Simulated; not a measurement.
# Si2WN4 (MoSi2N4-type monolayer): band gap by G0W0 on PBE

How far does one-shot GW move the PBE gap of Si2WN4 (MoSi2N4-type monolayer)?

Program: an electronic-structure code. Level of theory: PBE, then G0W0 on it, plane waves, PAW. Results are calculated unless marked as measured.

Most raw output is cut from this account.

## 1. The starting structure

The cell holds 7 atoms: 1 W, 4 N and 2 Si. Its edges and angles: a = 2.978 Å, b = 2.978 Å, c = 41.200 Å, α = 90.0°, β = 90.0°, γ = 120.0°. It derives from N4Si2W1. Vacuum lies along c.

As a file:

```xyz
7
Lattice="2.9776 0.0000 0.0000 -1.4888 2.5787 0.0000 0.0000 0.0000 41.2000" Properties=species:S:1:pos:R:3
W     0.0000    0.0000   20.6000
N     0.0000    1.7191   22.0566
N     0.0000    1.7191   19.1434
Si    0.0000    1.7191   23.7740
Si    0.0000    1.7191   17.4260
N     1.4888    0.8596   24.0902
N     1.4888    0.8596   17.1098
```

The start is a generated structure, not a measured one. Spin-orbit coupling is left out unless a step names it. The Coulomb interaction is cut off across the vacuum.

## 2. Relaxing the structure

Gaps follow bond lengths, so the structure is brought to rest first.

This step: DFT, PBE, plane waves, PAW; PAW set soft_1.

input.yaml reads:

```yaml
crystal:
  lattice:
    - [2.9776314, 0.0, 0.0]
    - [-1.4888157, 2.5787044355, 0.0]
    - [0.0, 0.0, 41.2]
  atoms:
    - { symbol: W, position: [0.0, 0.0, 0.5] }
    - { symbol: "N", position: [0.3333333333, 0.6666666667, 0.5353536311] }
    - { symbol: "N", position: [0.3333333333, 0.6666666667, 0.4646463689] }
    - { symbol: Si, position: [0.3333333333, 0.6666666667, 0.5770380971] }
    - { symbol: Si, position: [0.3333333333, 0.6666666667, 0.4229619029] }
    - { symbol: "N", position: [0.6666666667, 0.3333333333, 0.5847135283] }
    - { symbol: "N", position: [0.6666666667, 0.3333333333, 0.4152864717] }
  periodic: [true, true, false]
kpoints:
  mp_grid: { grid: [9, 9, 1] }
hamiltonian:
  xc: pbe
  pseudopotentials: { kind: paw, paw: { folder: soft_1 } }
scf:
  occupations: { method: fermi_dirac, width: 0.02 }
relax:
  f_tol: 0.01
  max_steps: 100
  cell: {}
```

The run is started by

```bash
$ dft run input.yaml --threads 3 --pin off --max-ram 92160MiB --backend cuda --events-out ev --progress --plain --runs-dir out --devices 1 --max-vram 13GiB
```

Wall time 9.5 s (1 × NVIDIA H100 80GB HBM3 (shared by 6 runs) with 3 threads of AMD EPYC 7R13 (Zen 3), shared host); peak memory 0.98 GiB; 11 s of CPU time.

The steps of the relaxation:

| step | energy less that of the first step (eV) | largest force component (eV/Å) | volume (Å³) |
| --- | --- | --- | --- |
| 1 | 0.0000 | 5.0940 | 316.35 |
| 2 | -1.5869 | 0.5260 | 308.74 |
| 3 | -1.6391 | 0.2200 | 301.90 |
| 4 | -1.6414 | 0.0286 | 303.08 |
| 5 | -1.6415 | 0.0085 | 303.11 |
| 6* | -1.6374 | 0.0083 | 303.11 |
| 7 | -1.6374 | 0.0026 | 302.97 |
| 8* | -1.6374 | 0.0026 | 302.97 |

Relaxation steps marked * repeat the geometry before them on a plane-wave basis chosen anew for their cell, so energy and pressure can jump there.

Forces are held to the 12 operations that the run works with; a distortion that breaks them can't arise in this run.

| cell as run | before | after | change |
| --- | --- | --- | --- |
| a (Å) | 2.978 | 2.914 | -2.1 % |
| b (Å) | 2.978 | 2.914 | -2.1 % |

The atoms that moved most (Å, along periodic axes as changes of fractional coordinates times the final cell, across vacuum about the mean position):

| atom | dx | dy | dz | length |
| --- | --- | --- | --- | --- |
| N2 | 0.000 | 0.000 | -0.202 | 0.202 |
| N3 | 0.000 | 0.000 | 0.202 | 0.202 |
| Si4 | 0.000 | 0.000 | -0.172 | 0.172 |
| Si5 | 0.000 | 0.000 | 0.172 | 0.172 |
| N7 | 0.000 | 0.000 | -0.016 | 0.016 |
| N6 | 0.000 | 0.000 | 0.016 | 0.016 |

## 3. Bands along the symmetry lines

The cheap functional maps the bands first; the places of the edges decide which points the dearer methods must see.

The cell differs from the one that the last finished run ended in (c 41.200 → 37.200 Å).

input.yaml reads:

```yaml
crystal:
  lattice:
    - [2.9139583244, 0.0, 0.0]
    - [-1.4569791622, 2.5235619345, 0.0]
    - [0.0, 0.0, 37.2]
  atoms:
    - { symbol: W, position: [0.0, 0.0, 0.5] }
    - { symbol: "N", position: [0.3333333333, 0.6666666667, 0.5337160717] }
    - { symbol: "N", position: [0.3333333333, 0.6666666667, 0.4662839283] }
    - { symbol: Si, position: [0.3333333333, 0.6666666667, 0.5806952339] }
    - { symbol: Si, position: [0.3333333333, 0.6666666667, 0.4193047661] }
    - { symbol: "N", position: [0.6666666667, 0.3333333333, 0.5942480184] }
    - { symbol: "N", position: [0.6666666667, 0.3333333333, 0.4057519816] }
  periodic: [true, true, false]
kpoints:
  mp_grid: { grid: [9, 9, 1] }
  band_path:
    path:
      - [0, 0, 0]
      - [0.5, 0, 0]
      - [0.3333333333333, 0.3333333333333, 0]
      - [0, 0, 0]
    npoints: 10
hamiltonian:
  xc: pbe
  pseudopotentials: { kind: paw, paw: { folder: soft_1 } }
scf:
  occupations: { method: fermi_dirac, width: 0.02 }
  n_extra_bands: 6
output:
  eigenvalues: true
  forces: true
  stress: true
  write_density: true
  write_potential: true
  elf: true
  volumetric_format: npy
```

Elapsed: 7.8 s, on 1 × NVIDIA H100 80GB HBM3 (shared by 6 runs) with 3 threads; peak memory 0.99 GiB; 4.8 s of CPU time.

Numbers from this step:

| Item | Value |
| --- | --- |
| filled bands | 21 |
| gap | 2.049 eV |
| valence top at | Γ |
| conduction bottom at | K |
| least direct gap | 2.352 eV |
| cell height | 37.2 Å |
| thickness between outer atoms | 7.012 Å |
| ionisation potential (top face) | 5.113 eV |
| electron affinity (top face) | 3.065 eV |

The gap is indirect, with the least direct gap 0.30 eV higher.

The electronic bands at the labelled points (eV, zero at the top of the highest nominally filled band):

| point | band 18 | band 19 | band 20 | band 21 | band 22 | band 23 | band 24 | band 25 |
| --- | --- | --- | --- | --- | --- | --- | --- | --- |
| Γ | -2.77 | -2.77 | -2.63 | 0.00 | 2.89 | 2.89 | 3.55 | 3.57 |
| halfway | -3.52 | -3.23 | -2.54 | -1.20 | 2.93 | 3.06 | 3.56 | 4.63 |
| M | -3.04 | -2.32 | -2.20 | -1.26 | 2.21 | 2.71 | 4.02 | 4.06 |
| halfway | -3.57 | -2.73 | -2.35 | -0.81 | 2.96 | 3.58 | 3.95 | 4.57 |
| K | -3.40 | -2.79 | -2.50 | -0.30 | 2.05 | 4.61 | 5.07 | 5.32 |
| halfway | -3.18 | -2.97 | -2.60 | -1.35 | 2.91 | 3.45 | 3.90 | 4.94 |
| Γ | -2.77 | -2.77 | -2.63 | 0.00 | 2.89 | 2.89 | 3.55 | 3.57 |

Electrostatic potential energy in the ca plane at fractional y = 0.667, with atoms of N and Si within 0.2 Å of it. With pseudopotentials it is smooth inside the atoms' cores, unlike the true potential.

Values in eV, 5 rows by 16 columns, each cell a mean:
```
  0   0   0   0   0   0   0  -4  -8  -4  -9 -29  -9  -4  -8  -4
  0   0   0   0   0   0   0  -5 -16  -6  -9 -20  -9  -6 -16  -5
  0   0   0   0   0   0  -1 -15 -37 -24 -32  -9 -32 -24 -37 -15
  0   0   0   0   0   0  -1 -18 -31 -30 -38  -8 -38 -30 -31 -18
  0   0   0   0   0   0  -1  -8 -26 -10 -13 -15 -13 -10 -26  -8
```
Columns run along c (16.0 Å, from fractional 0.20 to 0.63 of the cell; values clipped at the 3rd and 97th percentile), rows up along a (2.9 Å). Atoms in or near the plane, at fractional coordinates: N at (0.53, 0.33), N at (0.47, 0.33), Si at (0.58, 0.33), Si at (0.42, 0.33).

Valence density in the ca plane at fractional y = 0.667, with atoms of N and Si within 0.2 Å of it. It is the smooth field of the valence electrons, not physical close to the nuclei.

Ten steps, logarithmic in the rise over the least value, from '0' (0.0 e/Å³) to '9' (3.4 e/Å³), each cell a mean:
```
00000000000000000013466543334567754433456653
00000000000000000013566543334567754433456653
00000000000000000012456544456666666554456653
00000000000000000012455555788765578876555542
00000000000000000012344356899865689997534442
00000000000000000012344357899965689997533442
00000000000000000012455456788765578876545542
00000000000000000012456544566666666654456643
```
Columns run along c (16.0 Å, from fractional 0.20 to 0.63 of the cell), rows up along a (2.9 Å). Atoms in or near the plane, at fractional coordinates: N at (0.53, 0.33), N at (0.47, 0.33), Si at (0.58, 0.33), Si at (0.42, 0.33).

## 4. One-shot GW

G0W0 replaces the xc potential by the self-energy, built once from these orbitals. Only a window of levels is corrected, while the sums run over the empty bands that the input names. This step takes PAW set soft_1 files.

This step: G0W0 on PBE, plane waves, PAW; PAW set soft_1.

input.yaml, the sections that differ from step 3:

```yaml
kpoints:
  mp_grid: { grid: [9, 9, 1] }
scf:
  occupations: { method: fixed }
  convergence: { dr2_threshold: 1.0e-10 }
gw:
  n_empty_bands: 403
  ecut_chi: 75.0
  qp_bands: [v2, c2]
  qp_kpoints: band_edges
  screening: { model: contour_deformation }
# crystal, hamiltonian: as in step 3
# output: removed
```

The job ended after 44 s (1 × NVIDIA H100 80GB HBM3 (shared by 6 runs) with 3 threads; peak memory 1.9 GiB; 76 s of CPU time).

This step gave:

```
bands summed                                 : 424
plane waves in the screening matrix          : 389
q-points in the mesh                         : 81
G0W0 gap on the mesh                         : 2.944 eV
k of the valence top                         : 0, 0, 0
k of the conduction bottom                   : 0.3333, 0.3333, 0
starting gap on the mesh                     : 2.049 eV
Z at the valence top                         : 0.7746
Z at the conduction bottom                   : 0.7754
least direct G0W0 gap on the computed points : 3.222 eV
```

The gap on the mesh goes from 2.05 eV to 2.94 eV, a correction of +0.90 eV. Between the two edge states, bare exchange in place of the xc potential would open the gap by 5.13 eV, and correlation takes back 4.24 eV.

Limits: finite bands, cutoff and mesh; coarse mesh for a sheet; no spin-orbit coupling. v1 is the top filled band, c1 the lowest empty one. Levels before and after the correction, in eV, zero at the valence-band top of each column:

|  | conduction bottom | valence top |
| --- | --- | --- |
| Kohn-Sham | 2.05 | 0.00 |
| G0W0 | 2.94 | 0.00 |

|  | level | occupation | energy (eV) |
| --- | --- | --- | --- |
| Kohn-Sham | Γ v2 | 2 | -2.630 |
| Kohn-Sham | Γ v1 | 2 | 0.000 |
| Kohn-Sham | Γ c1-c2 | 0 | 2.890 |
| Kohn-Sham | (0.333 0.333 0) v2 | 2 | -2.502 |
| Kohn-Sham | (0.333 0.333 0) v1 | 2 | -0.303 |
| Kohn-Sham | (0.333 0.333 0) c1 | 0 | 2.049 |
| Kohn-Sham | (0.333 0.333 0) c2 | 0 | 4.614 |
| G0W0 | Γ v2 | 2 | -3.019 |
| G0W0 | Γ v1 | 2 | 0.000 |
| G0W0 | Γ c1-c2 | 0 | 3.978 |
| G0W0 | (0.333 0.333 0) v2 | 2 | -3.065 |
| G0W0 | (0.333 0.333 0) v1 | 2 | -0.278 |
| G0W0 | (0.333 0.333 0) c1 | 0 | 2.944 |
| G0W0 | (0.333 0.333 0) c2 | 0 | 5.649 |

How the two edges are built up, in eV (the quasiparticle level is the starting level plus Σx plus Σc less Vxc):

| run | edge | start | Σx | Σc | Vxc | Z | QP |
| --- | --- | --- | --- | --- | --- | --- | --- |
| G0W0 | valence top | -5.11 | -20.52 | 1.01 | -19.40 | 0.77 | -5.23 |
| G0W0 | conduction bottom | -3.06 | -16.77 | -3.23 | -20.78 | 0.78 | -2.28 |

## 5. What spin-orbit coupling does to the gap

The many-body steps leave out spin-orbit coupling, so its effect is taken from a two-component run, with twice the bands.

This step: DFT, PBE with spin-orbit coupling, plane waves, PAW; PAW set soft_1.

Changes to input.yaml since step 4:

```diff
@@ -16,13 +16,21 @@
   mp_grid: { grid: [9, 9, 1] }
+  band_path:
+    path:
+      - [0, 0, 0]
+      - [0.5, 0, 0]
+      - [0.3333333333333, 0.3333333333333, 0]
+      - [0, 0, 0]
+    npoints: 10
 hamiltonian:
   xc: pbe
-  pseudopotentials: { kind: paw, paw: { folder: soft_1 } }
+  pseudopotentials: { kind: paw_fr, paw: { folder: soft_1 } }
 scf:
   occupations: { method: fixed }
-  convergence: { dr2_threshold: 1.0e-10 }
-gw:
-  n_empty_bands: 403
-  ecut_chi: 75.0
-  qp_bands: [v2, c2]
-  qp_kpoints: band_edges
-  screening: { model: contour_deformation }
+  n_extra_bands: 12
+magnetization:
+  noncollinear: true
+  spin_orbit: true
+output:
+  eigenvalues: true
+  forces: true
+  stress: true
```

It took 6.5 s on 1 × NVIDIA H100 80GB HBM3 (shared by 6 runs) with 3 threads; peak memory 1.3 GiB; 11 s of CPU time.

This step gave:

```
filled bands                    : 42
gap                             : 2.032 eV
valence top at                  : Γ
conduction bottom at            : K
least direct gap                : 2.127 eV
cell height                     : 37.2 Å
thickness between outer atoms   : 7.012 Å
ionisation potential (top face) : 5.113 eV
electron affinity (top face)    : 3.081 eV
```

The gap stands −0.02 eV against PBE.

With spin-orbit coupling the PBE gap goes from 2.049 eV to 2.032 eV, a change of −0.017 eV, read at the same corners and edge points and on the mesh. Added to the G0W0 gap, 2.944 eV, it gives 2.927 eV.

## 6. What came out

```
PBE gap                    : 2.05 eV, indirect
G0W0 gap on the mesh       : 2.94 eV, from k = Γ to k = (0.333, 0.333, 0.000)
with the spin-orbit change : 2.93 eV
GW settings                : 9×9×1 mesh, 403 empty bands, screening to 75 eV, PAW set soft_1 files
known limits               : not at the basis limit; coarse mesh for a sheet
```

What this shows: G0W0 changes the gap by +0.90 eV, from 2.05 eV to 2.94 eV on the mesh: the valence edge shifts by −0.11 eV and the conduction edge by +0.78 eV on the run's own scale; in a sheet such absolute shifts are far from their band limit. Z is 0.77 and 0.78 at the edges, as usual for well-defined quasiparticles. The GW step took 44 s, about 5.6 times the 7.8 s of the PBE step. Bands and cutoff are finite, so the gap is not at the basis limit. The miss can reach some tenths of an eV and take either sign; the mesh is an error of its own. The mesh in the plane is coarse for a sheet; gap and any exciton binding can still move on denser ones.

[Paths, hosts, dates, memory and timing lines, banners, echoed tables and standing remarks are left out of the program output.]

[Logs are printed without paths, hosts, clocks, repeated set-up lines and the standing remarks that a program may print on its own settings, such as how far it seeks lower states.]

[Runs of the session that timed out or met a known fault of the program may be left out.]

[Cells called generated may have been cut or substituted from an entry of the Crystallography Open Database or the Materials Project.]

[Hosts, paths, dates, database ids (printed as entryN), source tags and the programs' standing remarks are cut or masked in the printed files.]
